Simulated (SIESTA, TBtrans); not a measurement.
# 5 atomic layers of GaP(001), P-terminated, between Fe(100) leads (relaxed at zero bias, lead layers held): electron transport, part 2 of 3

A study of how the conductance of 5 atomic layers of GaP(001), P-terminated, between Fe(100) leads (relaxed at zero bias, lead layers held) changes with the level of theory. The current runs along the third cell vector; the first and last atoms are layers of the leads.

SIESTA 5.4.2 and TBtrans 5.4.2; PBE, numerical atomic orbitals (DZP), PseudoDojo norm-conserving files converted to PSML; other levels are named step by step (the session's first sound run).

So far. Step 2 (Relaxing the channel): The path lists 12 of the run's 13 geometries; the energy of the last one is missing from the table. From the first geometry to the last the energy changes by -0.917 eV. Step 3 (One principal layer of the lead): SIESTA lists orbital radii in bohr. The longest on the lead's atoms, 6.58 bohr, is 3.48 Å, so two such orbitals overlap up to 6.96 Å; the nearest atoms of layers two apart are 10.11 Å apart.

## Step 4: Self-consistent junction, 0 V, case PBE, DZP, periodic

This step: PBE, numerical atomic orbitals (DZP), PseudoDojo norm-conserving files converted to PSML; periodic run of the junction (SIESTA 5.4.2).

System of this step: 5 atomic layers of GaP(001), P-terminated, between Fe(100) leads as built, then relaxed. The cell holds 39 atoms: 34 Fe, 3 P and 2 Ga. Its edges and angles: a = 4.002 Å, b = 4.002 Å, c = 30.911 Å, α = 90.0°, β = 90.0°, γ = 90.0°. Regions: left electrode layer, 12 atoms (12 Fe); scattering region, 15 atoms (10 Fe, 3 P and 2 Ga); right electrode layer, 12 atoms (12 Fe). The structure's axis is c.

The junction runs as a periodic cell, and its Hamiltonian is saved for the transmission.

The input, DEV.fdf:

```
SystemLabel DEV
NumberOfAtoms 39
NumberOfSpecies 3
%block ChemicalSpeciesLabel
  1 26 Fe
  2 15 P
  3 31 Ga
%endblock ChemicalSpeciesLabel
LatticeConstant 1.0 Ang
%block LatticeVectors
  4.002224 0.000000 0.000000
  0.000000 4.002224 0.000000
  0.000000 0.000000 30.910825
%endblock LatticeVectors
AtomicCoordinatesFormat Ang
%block AtomicCoordinatesAndAtomicSpecies
  0.000000 0.000000 0.707500 1
  2.001112 2.001112 0.707500 1
  2.001112 0.000000 2.122500 1
  0.000000 2.001112 2.122500 1
  0.000000 0.000000 3.537500 1
  2.001112 2.001112 3.537500 1
  2.001112 0.000000 4.952500 1
  0.000000 2.001112 4.952500 1
  0.000000 0.000000 6.367500 1
  2.001112 2.001112 6.367500 1
  2.001112 0.000000 7.782500 1
  0.000000 2.001112 7.782500 1
  0.000020 -0.000011 9.220661 1
  2.001159 2.001094 9.238681 1
  2.001113 -0.000010 10.687965 1
  0.000024 2.001111 10.644239 1
  0.000000 -0.000001 11.724887 2
  2.001112 -0.000001 13.368218 3
  2.001112 2.001112 14.748673 2
  0.000001 2.001111 16.130811 3
  -0.000000 -0.000000 17.775296 2
  2.001112 0.000000 18.851432 1
  0.000001 2.001112 18.807430 1
  -0.000002 0.000001 20.273995 1
  2.001111 2.001112 20.249640 1
  2.001111 0.000001 21.690036 1
  -0.000001 2.001113 21.702931 1
  0.000000 0.000000 23.128325 1
  2.001112 2.001112 23.128325 1
  2.001112 0.000000 24.543325 1
  0.000000 2.001112 24.543325 1
  0.000000 0.000000 25.958325 1
  2.001112 2.001112 25.958325 1
  2.001112 0.000000 27.373325 1
  0.000000 2.001112 27.373325 1
  0.000000 0.000000 28.788325 1
  2.001112 2.001112 28.788325 1
  2.001112 0.000000 30.203325 1
  0.000000 2.001112 30.203325 1
%endblock AtomicCoordinatesAndAtomicSpecies
%block DM.InitSpin
  1 2.50
  2 2.50
  3 2.50
  4 2.50
  5 2.50
  6 2.50
  7 2.50
  8 2.50
  9 2.50
  10 2.50
  11 2.50
  12 2.50
  13 2.50
  14 2.50
  15 2.50
  16 2.50
  22 2.50
  23 2.50
  24 2.50
  25 2.50
  26 2.50
  27 2.50
  28 2.50
  29 2.50
  30 2.50
  31 2.50
  32 2.50
  33 2.50
  34 2.50
  35 2.50
  36 2.50
  37 2.50
  38 2.50
  39 2.50
%endblock DM.InitSpin
XC.Functional GGA
XC.Authors PBE
PAO.BasisSize DZP
PAO.EnergyShift 0.01 Ry
PAO.SplitNorm 0.15
Mesh.Cutoff 300 Ry
ElectronicTemperature 300 K
Spin polarized
MaxSCFIterations 200
SCF.MustConverge true
SCF.DM.Tolerance 0.0001
SCF.H.Tolerance 0.001 eV
SCF.Mixer.Method Pulay
SCF.Mixer.Weight 0.05
SCF.Mixer.History 10
WriteMullikenPop 1
%block kgrid.MonkhorstPack
  6 0 0 0.0
  0 6 0 0.0
  0 0 2 0.0
%endblock kgrid.MonkhorstPack
%block TS.Elecs
  Left
  Right
%endblock TS.Elecs
%block TS.Elec.Left
  HS ELEC.TSHS
  DM-init bulk
  chemical-potential Left
  semi-inf-direction -A3
  electrode-position 1
  bulk true
  Eta 0.0001 eV
  Out-of-core true
  tbt.Out-of-core false
%endblock TS.Elec.Left
%block TS.Elec.Right
  HS ELEC.TSHS
  DM-init bulk
  chemical-potential Right
  semi-inf-direction +A3
  electrode-position end -1
  bulk true
  Eta 0.0001 eV
  Out-of-core true
  tbt.Out-of-core false
%endblock TS.Elec.Right
%block TS.ChemPots
  Left
  Right
%endblock TS.ChemPots
%block TS.ChemPot.Left
  mu V/2
  contour.eq
    begin
      C-Left
      T-Left
    end
%endblock TS.ChemPot.Left
%block TS.Contour.C-Left
  part circle
  from -110.0 eV + V/2 to -10 kT + V/2
  points 40
  method g-legendre
%endblock TS.Contour.C-Left
%block TS.Contour.T-Left
  part tail
  from prev to inf
  points 10
  method g-fermi
%endblock TS.Contour.T-Left
%block TS.ChemPot.Right
  mu -V/2
  contour.eq
    begin
      C-Right
      T-Right
    end
%endblock TS.ChemPot.Right
%block TS.Contour.C-Right
  part circle
  from -110.0 eV - V/2 to -10 kT - V/2
  points 40
  method g-legendre
%endblock TS.Contour.C-Right
%block TS.Contour.T-Right
  part tail
  from prev to inf
  points 10
  method g-fermi
%endblock TS.Contour.T-Right
TS.Elecs.Neglect.Principal true
TS.Contours.Eq.Pole 2.5 eV
%block TS.Contours.nEq
  neq
%endblock TS.Contours.nEq
%block TS.Contour.nEq.neq
  part line
  from -|V|/2 - 5 kT to |V|/2 + 5 kT
  delta 0.02 eV
  method mid-rule
%endblock TS.Contour.nEq.neq
Diag.ParallelOverK true
SaveElectrostaticPotential true
DM.UseSaveDM true
SolutionMethod diagon
TS.HS.Save true
```

The run is started by

```console
$ OMP_NUM_THREADS=1 mpirun -n 4 siesta DEV.fdf > periodic.scf0.out
```

Output:

```text
[set-up: chosen lines alone; mixer, timer, moment and ruler lines and repeats of a warning are left out throughout]
                           *  WELCOME TO SIESTA  *
reinit: Reading from file DEV.fdf
reinit: System Label: DEV
Semicore shell(s) with  8 electrons included in the valence for Fe
Semicore shell(s) with 10 electrons included in the valence for Ga
# WARNING: This information might be incomplete!
siesta: System type = bulk
initatomlists: Number of atoms, orbitals, and projectors:     39   721   702
redata: Spin configuration                          = collinear
redata: Mesh Cutoff                                 =   300.0000 Ry
redata: Max. number of SCF Iter                     =      200
Total number of electrons:   585.000000
siesta: k-grid: Number of k-points = 46
Attempting to read DM from file... Failed...
InitMesh: MESH = 48 x 48 x 324 = 746496
InitMesh: Mesh cutoff (required, used) =   300.000   303.648 Ry
[...]
iscf     Eharris(eV)        E_KS(eV)     FreeEng(eV)     dDmax    Ef(eV) dHmax(eV)
   scf:    1  -119975.477574  -120470.436238  -120470.505474  0.538129 -2.292553 54.397944
   scf:    2  -101176.256268  -114405.248478  -114405.338975  0.502251 -2.898794469.195411
   scf:    3  -118158.076982  -120383.958700  -120384.027918  0.490813 -2.837293103.500394
   scf:    4  -120526.227141  -120545.221767  -120545.291659  0.106306 -2.932679 36.337166
   scf:    5  -120542.138809  -120576.473262  -120576.542367  0.068827 -3.200010 41.527113
   scf:    6  -120595.322147  -120605.102103  -120605.173638  0.031128 -3.241252 14.688536
   scf:    7  -120629.767448  -120623.519516  -120623.596117  0.065943 -3.594369 17.160630
   scf:    8  -120621.268349  -120631.736098  -120631.820319  0.093795 -4.135371 27.284772
   scf:    9  -120648.857003  -120646.798499  -120646.885243  0.055691 -4.396245 14.923804
   scf:   10  -120653.869511  -120652.833844  -120652.922391  0.025128 -4.470916  2.663094
   scf:   11  -120652.961916  -120652.985647  -120653.074520  0.007896 -4.475537  1.082303
   scf:   12  -120653.061614  -120653.039132  -120653.128126  0.004597 -4.482502  1.217150
[... 41 further cycles ...]
   scf:   54  -120653.453967  -120653.453949  -120653.541396  0.000210 -4.524019  0.004924
   scf:   55  -120653.453972  -120653.453961  -120653.541399  0.000115 -4.524044  0.004005
   scf:   56  -120653.453979  -120653.453969  -120653.541400  0.000264 -4.524078  0.003106
   scf:   57  -120653.453976  -120653.453972  -120653.541401  0.000074 -4.524095  0.003401
   scf:   58  -120653.453973  -120653.453972  -120653.541401  0.000005 -4.524096  0.003394
   scf:   59  -120653.453977  -120653.453975  -120653.541401  0.000098 -4.524119  0.003604
   scf:   60  -120653.453998  -120653.453986  -120653.541403  0.000136 -4.524169  0.002498
   scf:   61  -120653.454026  -120653.454005  -120653.541412  0.000252 -4.524234  0.002169
   scf:   62  -120653.453979  -120653.453991  -120653.541410  0.000208 -4.524157  0.003253
   scf:   63  -120653.454034  -120653.454011  -120653.541413  0.000279 -4.524251  0.000964
   scf:   64  -120653.454014  -120653.454013  -120653.541413  0.000017 -4.524236  0.001185
   scf:   65  -120653.454021  -120653.454017  -120653.541414  0.000062 -4.524243  0.000861
SCF Convergence by DM+H criterion
max |DM_out - DM_in|         :     0.0000619779
max |H_out - H_in|      (eV) :     0.0008610896
SCF cycle converged after 65 iterations
[...]
siesta: E_KS(eV) =          -120653.4540
[...]
Max    0.204139    constrained
[...]
[... cut ...]
[...]
siesta: Final energy (eV):
siesta:  Band Struct. =  -20333.151253
siesta:       Kinetic =   56943.951948
siesta:       Hartree =  141450.888475
siesta:         Edftu =       0.000000
siesta:       Eso     =       0.000000
siesta:    Ext. field =       0.000000
siesta:         Exch. =  -16796.413254
siesta:         Corr. =    -970.744924
siesta:     Bulk bias =       0.000000
siesta:   Exch.-corr. =  -17767.158178
siesta:  Ion-electron = -342736.303456
siesta:       Ion-ion =   41455.167194
siesta:       Ekinion =       0.000000
siesta: D3 dispersion =       0.000000
siesta:         Total = -120653.454017
siesta:         Fermi =      -4.524243
[...]
WARNING: BASIS_ENTHALPY and BASIS_HARRIS_ENTHALPY files are deprecated. They will be removed in future releases.
[...]
Job completed
Job completed
```

Run time: 32 min. Hardware: 4 MPI ranks of Arm Neoverse V2, shared host; peak memory 1.8 GiB.

Numbers from this step:

```
free energy  : -120653.5414 eV
Fermi energy : -4.524 eV
orbitals     : 721
```

Mulliken moment by element, in μB:

```csv
element,atoms,mean,spread (r.m.s.),least,largest
Fe,34,2.24,0.10,1.92,2.39
P,3,-0.09,0.05,-0.12,-0.02
Ga,2,-0.05,0.00,-0.05,-0.05
```

The atoms farthest from the mean of their element:

```csv
atom,"x, y, z (Å)",Mulliken moment (μB)
Fe23,"0.00, 2.00, 18.81",1.92
Fe15,"2.00, 0.00, 10.69",1.94
Fe13,"0.00, 0.00, 9.22",2.39
Fe14,"2.00, 2.00, 9.24",2.38
Fe24,"0.00, 0.00, 20.27",2.38
Fe26,"2.00, 0.00, 21.69",2.37
Fe12,"0.00, 2.00, 7.78",2.36
Fe25,"2.00, 2.00, 20.25",2.36
```

This run is periodic; the leads' self-energies come in only at the next step.

## Step 5: Transmission at zero bias, case PBE, DZP, periodic

This step: PBE, numerical atomic orbitals (DZP), PseudoDojo norm-conserving files converted to PSML; Hamiltonian of the periodic cell between leads' self-energies (TBtrans 5.4.2).

T(E) comes from the Green function of the saved Hamiltonian with both leads attached, energy by energy.

The input, TBT.fdf:

```
TS.Voltage 0 eV
TBT.HS DEV.TSHS
%block TBT.k
  12 0 0 0.0
  0 12 0 0.0
  0 0 1 0.0
%endblock TBT.k
%block TBT.Contour.line
  from -1.02 eV to 1.02 eV
  delta 0.04 eV
  method mid-rule
%endblock TBT.Contour.line
TBT.T.Bulk true
TBT.DOS.Gf true
TBT.T.Eig 0
TBT.Elecs.Eta 0.0001 eV
%include DEV.fdf
```

The run is started by

```console
$ OMP_NUM_THREADS=1 mpirun -n 4 tbtrans TBT.fdf > periodic.tbt0.out
```

Output:

```text
[set-up: chosen lines alone; mixer, timer, moment and ruler lines and repeats of a warning are left out throughout]
                           *  WELCOME TO TBtrans  *
reinit: Reading from file TBT.fdf
reinit: System Label: DEV
tbt: Number of transport k-points = 74
tbt: Electronic temperature (reference)             =  300.0000 K
tbt: No applied bias
tbt:           >> Electrodes <<
tbt: >> Left
tbt:   Chemical shift                               =    0.000000 eV
tbt:   Electronic temperature                       =  300.000000 K
tbt:   Electrode self-energy imaginary Eta          =  0.1000E-03 eV
tbt: >> Right
tbt:   Chemical shift                               =    0.000000 eV
tbt:   Electronic temperature                       =  300.000000 K
tbt:   Electrode self-energy imaginary Eta          =  0.1000E-03 eV
ts:              >> TBtrans contour <<
 Left principal cell is perfect!
 Right principal cell is perfect!
Region (15): [A]-device
  [ 13 -- 27 ]
  [ 1 -- 12 ]
  [ 13 -- 18 ]
  [ 28 -- 39 ]
  [ 20 -- 27 ]
Region (3): [TRI] device region
tbt: [memory] sum of electrode and sparse: 20.447 MB
tbt: Estimated file size of DEV.TBT_UP.nc: 10.434 MB
[...]
Currents (ensure entire Fermi function window):
Left -> Right, V [V] / I [A]:  0.00000     V /  0.00000     A
Left -> Right, V [V] / P [W]:  0.00000     V /  0.00000     W
[...]
tbt: Estimated file size of DEV.TBT_DN.nc: 10.434 MB
[...]
Currents (ensure entire Fermi function window):
Left -> Right, V [V] / I [A]:  0.00000     V /  0.00000     A
Left -> Right, V [V] / P [W]:  0.00000     V /  0.00000     W
```

Wall time 31 min (4 MPI ranks); peak memory 0.34 GiB.

This step gave:

```
transmission of spin up   : 0.3848
transmission of spin down : 0.2686
open channels, spin up    : 4.037
open channels, spin down  : 1.735
conductance               : 0.3016 G₀
conductance per area      : 1.46e14 S/m²
```

Each spin. The transmission by energy, zero at the Fermi level:

```csv
energy (eV),up,down
-1.000,0.192,0.236
-0.960,0.250,0.189
-0.920,0.339,0.224
-0.880,0.319,0.234
-0.840,0.301,0.240
-0.800,0.285,0.299
-0.720,0.279,0.368
-0.680,0.261,0.352
-0.640,0.274,0.341
-0.560,0.295,0.339
-0.520,0.307,0.344
-0.440,0.334,0.339
-0.400,0.342,0.357
-0.360,0.401,0.406
-0.280,0.499,0.334
-0.240,0.504,0.266
-0.200,0.490,0.167
-0.120,0.433,0.178
-0.080,0.401,0.173
-0.040,0.385,0.264
0.000,0.385,0.269
0.040,0.359,0.168
0.080,0.351,0.175
0.120,0.332,0.148
0.160,0.361,0.151
0.200,0.329,0.0980
0.240,0.304,0.0843
0.280,0.261,0.0898
0.360,0.245,0.0846
0.400,0.273,0.108
0.440,0.266,0.138
0.520,0.297,0.128
0.560,0.302,0.127
0.640,0.353,0.115
0.680,0.369,0.149
0.720,0.378,0.142
0.800,0.381,0.197
0.840,0.403,0.166
0.880,0.409,0.164
0.960,0.427,0.147
1.000,0.434,0.149
```

At the mean Fermi level; k in fractions of b1, b2. Transmission by k, spin up, the first 40 of 74 rows:

```csv
k1,k2,weight,t
-0.4167,0,0.01389,0.1854
-0.3333,0,0.01389,0.216
-0.25,0,0.01389,0.6131
-0.1667,0,0.01389,0.04912
-0.08333,0,0.01389,1.041
0,0,0.006944,0.9071
0.5,0,0.006944,0.2917
-0.4167,0.08333,0.01389,0.2058
-0.3333,0.08333,0.01389,0.102
-0.25,0.08333,0.01389,0.7496
-0.1667,0.08333,0.01389,0.2543
-0.08333,0.08333,0.01389,1.14
0,0.08333,0.01389,1.045
0.08333,0.08333,0.01389,1.14
0.1667,0.08333,0.01389,0.2543
0.25,0.08333,0.01389,0.7496
0.3333,0.08333,0.01389,0.102
0.4167,0.08333,0.01389,0.2058
0.5,0.08333,0.01389,0.1878
-0.4167,0.1667,0.01389,0.1251
-0.3333,0.1667,0.01389,0.6688
-0.25,0.1667,0.01389,0.8964
-0.1667,0.1667,0.01389,1.096
-0.08333,0.1667,0.01389,0.2406
0,0.1667,0.01389,0.03734
0.08333,0.1667,0.01389,0.2406
0.1667,0.1667,0.01389,1.096
0.25,0.1667,0.01389,0.8964
0.3333,0.1667,0.01389,0.6688
0.4167,0.1667,0.01389,0.1251
0.5,0.1667,0.01389,0.0369
-0.4167,0.25,0.01389,0.05349
-0.3333,0.25,0.01389,0.2939
-0.25,0.25,0.01389,0.9722
-0.1667,0.25,0.01389,0.8453
-0.08333,0.25,0.01389,0.7332
0,0.25,0.01389,0.5819
0.08333,0.25,0.01389,0.7332
0.1667,0.25,0.01389,0.8453
0.25,0.25,0.01389,0.9722
```

Mulliken DOS an atom, spin up over height of the atomic layer and energy from the Fermi level.

Values in states/eV, 22 rows by 10 columns, each cell a mean:
```
1.79 0.42 0.19 0.15 0.13 0.14 0.14 0.18 0.16 0.76
1.72 0.35 0.15 0.13 0.11 0.13 0.12 0.17 0.17 0.84
1.92 0.34 0.15 0.12 0.11 0.12 0.14 0.20 0.21 1.51
2.01 0.43 0.26 0.13 0.10 0.12 0.18 0.25 0.24 1.94
1.80 0.43 0.26 0.13 0.10 0.12 0.18 0.25 0.20 1.13
1.77 0.28 0.15 0.10 0.09 0.10 0.14 0.22 0.18 1.24
1.89 0.29 0.16 0.09 0.09 0.10 0.14 0.25 0.23 1.97
1.82 0.35 0.16 0.12 0.08 0.14 0.15 0.31 0.32 3.82
1.73 0.50 0.23 0.18 0.10 0.18 0.23 0.41 0.38 3.94
1.50 0.48 0.20 0.12 0.09 0.12 0.17 0.37 0.36 2.89
1.54 0.53 0.18 0.13 0.09 0.13 0.16 0.43 0.43 2.83
2.42 0.60 0.19 0.12 0.09 0.12 0.15 0.47 0.51 2.68
2.22 0.73 0.20 0.13 0.09 0.12 0.14 0.52 0.62 2.34
3.98 1.17 0.29 0.16 0.09 0.14 0.15 0.63 0.75 2.28
2.99 1.05 0.22 0.16 0.09 0.14 0.15 0.76 0.85 1.72
2.44 0.98 0.18 0.13 0.08 0.12 0.15 0.86 0.91 1.43
2.92 0.87 0.15 0.10 0.07 0.11 0.14 0.89 0.93 1.54
2.57 0.94 0.16 0.09 0.07 0.10 0.15 0.93 0.95 2.12
2.03 1.18 0.18 0.10 0.07 0.10 0.17 1.21 1.23 1.84
2.03 1.42 0.19 0.10 0.07 0.10 0.17 1.29 1.20 2.05
3.79 1.69 0.22 0.13 0.09 0.11 0.18 1.48 1.65 2.81
4.20 1.68 0.21 0.11 0.07 0.10 0.17 1.50 2.27 3.19
```
Columns: height of the atomic layer (Å) from 9.23 to 21.7 (not evenly spaced); rows upwards: energy from the Fermi level (eV) from -1 to 1.

At the mean Fermi level; k in fractions of b1, b2. Transmission by k, spin down, the first 40 of 74 rows:

```csv
k1,k2,weight,t
-0.4167,0,0.01389,0.5236
-0.3333,0,0.01389,0.5172
-0.25,0,0.01389,0.1741
-0.1667,0,0.01389,0.3352
-0.08333,0,0.01389,0.0271
0,0,0.006944,0.01787
0.5,0,0.006944,0.9959
-0.4167,0.08333,0.01389,0.3859
-0.3333,0.08333,0.01389,0.2167
-0.25,0.08333,0.01389,0.1039
-0.1667,0.08333,0.01389,0.359
-0.08333,0.08333,0.01389,0.3164
0,0.08333,0.01389,0.02779
0.08333,0.08333,0.01389,0.3164
0.1667,0.08333,0.01389,0.359
0.25,0.08333,0.01389,0.1039
0.3333,0.08333,0.01389,0.2167
0.4167,0.08333,0.01389,0.3859
0.5,0.08333,0.01389,0.1801
-0.4167,0.1667,0.01389,0.1842
-0.3333,0.1667,0.01389,0.2229
-0.25,0.1667,0.01389,0.06002
-0.1667,0.1667,0.01389,0.293
-0.08333,0.1667,0.01389,0.3902
0,0.1667,0.01389,0.4117
0.08333,0.1667,0.01389,0.3902
0.1667,0.1667,0.01389,0.293
0.25,0.1667,0.01389,0.06002
0.3333,0.1667,0.01389,0.2229
0.4167,0.1667,0.01389,0.1842
0.5,0.1667,0.01389,0.7546
-0.4167,0.25,0.01389,0.01343
-0.3333,0.25,0.01389,3.31e-4
-0.25,0.25,0.01389,0.921
-0.1667,0.25,0.01389,0.04773
-0.08333,0.25,0.01389,0.08299
0,0.25,0.01389,0.146
0.08333,0.25,0.01389,0.08299
0.1667,0.25,0.01389,0.04773
0.25,0.25,0.01389,0.921
```

Mulliken DOS an atom, spin down over height of the atomic layer and energy from the Fermi level.

Values in states/eV, 22 rows by 10 columns, each cell a mean:
```
1.9 0.7 0.1 0.1 0.1 0.1 0.1 0.7 0.7 1.4
1.5 1.0 0.2 0.3 0.1 0.2 0.1 0.8 0.6 1.8
1.2 0.6 0.1 0.1 0.1 0.1 0.1 0.6 0.4 0.7
0.6 0.5 0.1 0.1 0.1 0.2 0.1 0.5 0.3 0.5
0.9 0.5 0.2 0.2 0.1 0.2 0.2 0.6 0.3 0.5
0.8 1.1 0.6 0.7 0.1 0.2 0.2 0.7 0.2 0.4
7.7 2.1 0.6 0.3 0.1 0.2 0.2 0.6 0.2 0.4
2.1 0.7 0.2 0.1 0.1 0.1 0.1 0.5 0.2 0.4
1.0 0.5 0.1 0.1 0.1 0.1 0.1 0.5 0.2 0.5
0.8 0.6 0.1 0.1 0.1 0.1 0.1 0.5 0.2 1.3
0.9 0.8 0.2 0.2 0.1 0.2 0.2 0.8 0.3 3.0
1.2 1.5 0.2 0.2 0.1 0.2 0.2 1.6 0.6 4.3
2.0 3.2 0.4 0.3 0.2 0.3 0.3 2.5 0.9 3.9
1.8 1.0 0.2 0.3 0.1 0.3 0.2 0.9 0.5 1.8
2.4 0.8 0.2 0.2 0.1 0.2 0.2 0.7 0.5 2.5
2.2 0.7 0.1 0.1 0.1 0.1 0.1 0.6 0.6 2.6
2.3 0.8 0.2 0.1 0.1 0.1 0.1 0.6 0.7 2.9
2.3 0.9 0.2 0.1 0.1 0.1 0.1 0.7 0.7 2.7
1.8 0.8 0.2 0.1 0.1 0.1 0.1 0.8 0.9 2.2
1.7 0.8 0.1 0.1 0.1 0.1 0.1 0.8 1.0 2.3
1.9 0.8 0.1 0.1 0.1 0.1 0.1 0.8 1.0 2.6
2.1 1.0 0.1 0.1 0.1 0.1 0.1 0.8 1.0 2.0
```
Columns: height of the atomic layer (Å) from 9.23 to 21.7 (not evenly spaced); rows upwards: energy from the Fermi level (eV) from -1 to 1.

Each spin. Table of open channels of the lead by energy, zero at the Fermi level:

```csv
energy (eV),up,down
-1.000,5.36,4.30
-0.920,5.60,5.11
-0.880,5.33,5.26
-0.800,5.14,5.37
-0.720,4.79,5.26
-0.640,4.62,4.96
-0.600,4.65,4.98
-0.520,4.62,4.15
-0.440,4.48,4.02
-0.360,4.62,3.49
-0.320,4.40,3.27
-0.240,4.23,2.40
-0.160,4.06,2.04
-0.120,4.20,1.93
-0.040,4.15,1.73
0.000,4.04,1.73
0.040,3.92,1.73
0.120,3.10,1.73
0.160,2.96,1.68
0.240,2.46,1.57
0.320,2.08,1.40
0.360,2.01,1.57
0.440,1.98,1.79
0.520,2.08,1.91
0.600,2.13,1.83
0.640,2.13,2.00
0.720,2.19,2.19
0.800,2.19,2.52
0.880,2.27,3.16
0.920,2.27,3.36
1.000,2.27,3.75
```

Each spin; device region. The density of states by energy, zero at the Fermi level; read off at these points; values in states/eV:

```csv
energy (eV),up,down
-1.000,24.4,13.7
-0.920,30.8,15.2
-0.880,21.8,14.7
-0.800,17.2,14.0
-0.720,16.3,13.4
-0.640,15.8,14.3
-0.600,15.2,15.1
-0.520,15.7,14.6
-0.440,13.8,13.4
-0.360,14.4,16.2
-0.320,14.6,13.6
-0.240,20.4,12.5
-0.160,13.9,22.9
-0.120,13.0,32.5
-0.040,15.6,17.1
0.000,13.3,21.3
0.040,12.0,9.55
0.120,11.7,6.74
0.160,12.0,7.70
0.240,15.5,5.29
0.280,17.4,7.29
0.320,13.7,6.57
0.360,11.7,11.0
0.440,8.91,12.8
0.520,7.91,10.8
0.600,8.51,6.11
0.640,9.09,6.09
0.720,11.5,5.10
0.800,8.31,8.73
0.880,7.08,16.1
0.920,6.95,10.5
1.000,7.82,11.9
```

The conductance is 0.302 G0. The layers next to the electrodes carry up to 3.2 times the density of states of their neighbours, as a mean over the energy window, which a clean join to the bulk electrodes would not give, so these densities of states aren't the junction's own. In two junctions of this kind that were run again with their own Hamiltonian in the electrode layers, the excess vanished and the conductance moved by 4 and 5 % (one of them with a smaller broadening too); single k-points can move more. By hand: With G0 = 2e²/h = 77.48 µS, G = 0.302 × 77.48 µS = 23.4 µS, a resistance of 42.8 kΩ a cell. Per area that is a resistance of 0.00686 Ω µm².

(Continued in part 3 of 3.)

[Logs are printed without paths, hosts, clocks, repeated set-up lines and the standing remarks that a program may print on its own settings, such as how far it seeks lower states.]

[Hosts, paths, dates, database ids (printed as entryN), source tags and the programs' standing remarks are cut or masked in the printed files.]

[The hand estimate by Mott's formula is printed only where it lies within 25 % of the full integral.]
